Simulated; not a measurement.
Entries from a set of simulations; values are calculated unless marked as measured.

```
TiCdSe3 (model cell, started as cubic perovskite with Ti in the octahedra): rela
1.0
     4.97737    0.00000    0.00000
     0.00000    4.97737    0.00000
     0.00000    0.00000    4.97737
Cd Ti Se
1 1 3
Direct
  0.00000 0.00000 0.00000
  0.50000 0.50000 0.50000
  0.50000 0.50000 0.00000
  0.50000 0.00000 0.50000
  0.00000 0.50000 0.50000
# method: DFT PBE, scalar-relativistic, plane waves, PAW
# program: unnamed code
# settings of one run: cutoff 420 eV, 8×8×8 k-mesh, Methfessel-Paxton occupations, smearing width 0.2 eV
# cost: 3 runs, 13 s in all on 8 threads of Arm Neoverse V2, shared host (the runs of this entry)
# notes: The structure was built from a prototype and need not be the compound’s stable phase. The starting cell was built on a prototype and not taken from a measurement, so the phase need not exist.
# space group after relaxation (within 0.01 Å): Pm-3m
# lattice constant a: 4.977 Å
# lattice constant b: 4.977 Å
# lattice constant c: 4.977 Å
# volume per atom: 24.7 Å³
```

[Logs are printed without paths, hosts, clocks, repeated set-up lines and the standing remarks that a program may print on its own settings, such as how far it seeks lower states.]

[Hosts, paths, dates, database ids (printed as entryN), source tags and the programs' standing remarks are cut or masked in the printed files.]
